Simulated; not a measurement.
Records of electronic-structure calculations.

## Simulated STM of 1T-CoCl2, 2 layers, AB

The cell holds 6 atoms: 4 Cl and 2 Co. Cell: a = 3.535 Å, b = 3.535 Å, c = 25.417 Å, α = 90.0°, β = 90.0°, γ = 120.0°. Vacuum lies along c.

```xyz
6
Lattice="3.5352 0.0000 0.0000 -1.7676 3.0616 0.0000 0.0000 0.0000 25.4170" Properties=species:S:1:pos:R:3
Cl    1.7676    1.0205    8.5000
Co    0.0000    0.0000    9.8240
Cl    0.0000    2.0411   11.1448
Cl    0.0000    0.0000   14.2722
Co    0.0000    2.0411   15.5930
Cl    1.7676    1.0205   16.9170
```

- method: plane-wave DFT, r2SCAN-D4, built-in PAW; Tersoff-Hamann images (and 1 further level or step)
- program: unnamed code
- settings of one run: cutoff 500 eV, 18×18×1 k-mesh, smearing width 0.05 eV, collinear spin, surface 1T-CoCl2, 2 layers, AB, biases (-0.8, -2, -3, 0.8, 2, 3) V, heights (3, 4.5) Å, PAW set soft 2, starting moments 0.14 2.6 0.14 -0.14 -2.6 -0.14 μB
- cost: 4 runs, 11 min in all on 4 threads of Arm Neoverse V2, shared host (the runs of this entry)
- notes: The run is spin-polarised, with a total moment of 0.00 μB a cell (absolute 6.09). The program’s warnings: stability check not made and xc potential rough in thin density.
- filled states, sample bias -0.8 V, setpoint the mean density at 3 Å: corrugation 1.3 Å, highest 1.0 Å off the nearest upper atom (Cl)
- filled states, sample bias -0.8 V, setpoint the mean density at 4.5 Å: corrugation 1.1 Å, highest 1.6 Å off the nearest upper atom (Cl)
- filled states, sample bias -2 V, setpoint the mean density at 3 Å: corrugation 0.36 Å, highest over Cl
- filled states, sample bias -2 V, setpoint the mean density at 4.5 Å: corrugation 0.16 Å, highest over Cl
- filled states, sample bias -3 V, setpoint the mean density at 3 Å: corrugation 0.39 Å, highest over Cl
- filled states, sample bias -3 V, setpoint the mean density at 4.5 Å: corrugation 0.15 Å, highest over Cl
- empty states, sample bias +0.8 V, setpoint the mean density at 3 Å: corrugation 1.2 Å, highest over Co
- empty states, sample bias +0.8 V, setpoint the mean density at 4.5 Å: corrugation 0.69 Å, highest over Co
- empty states, sample bias +2 V, setpoint the mean density at 3 Å: corrugation 0.20 Å, highest over Cl
- empty states, sample bias +2 V, setpoint the mean density at 4.5 Å: corrugation 0.048 Å, highest over Cl
- empty states, sample bias +3 V, setpoint the mean density at 3 Å: corrugation 0.24 Å, highest over Cl
- empty states, sample bias +3 V, setpoint the mean density at 4.5 Å: corrugation 0.072 Å, highest over Cl

The bright spots lie over a point to the side of Cl or, by bias and height, over a site between the upper atoms or, by bias and height, over Cl in the filled states and over Co or, by bias and height, over Cl in the empty states, with corrugations from 0.048 to 1.3 Å. Between 3 and 5 Å the density falls as exp(−2κz) with κ from 1.20 to 1.99 Å⁻¹, so the current drops by a factor of 11 to 54 per ångström.

[Logs are printed without paths, hosts, clocks, repeated set-up lines and the standing remarks that a program may print on its own settings, such as how far it seeks lower states.]

[Hosts, paths, dates, database ids (printed as entryN), source tags and the programs' standing remarks are cut or masked in the printed files.]
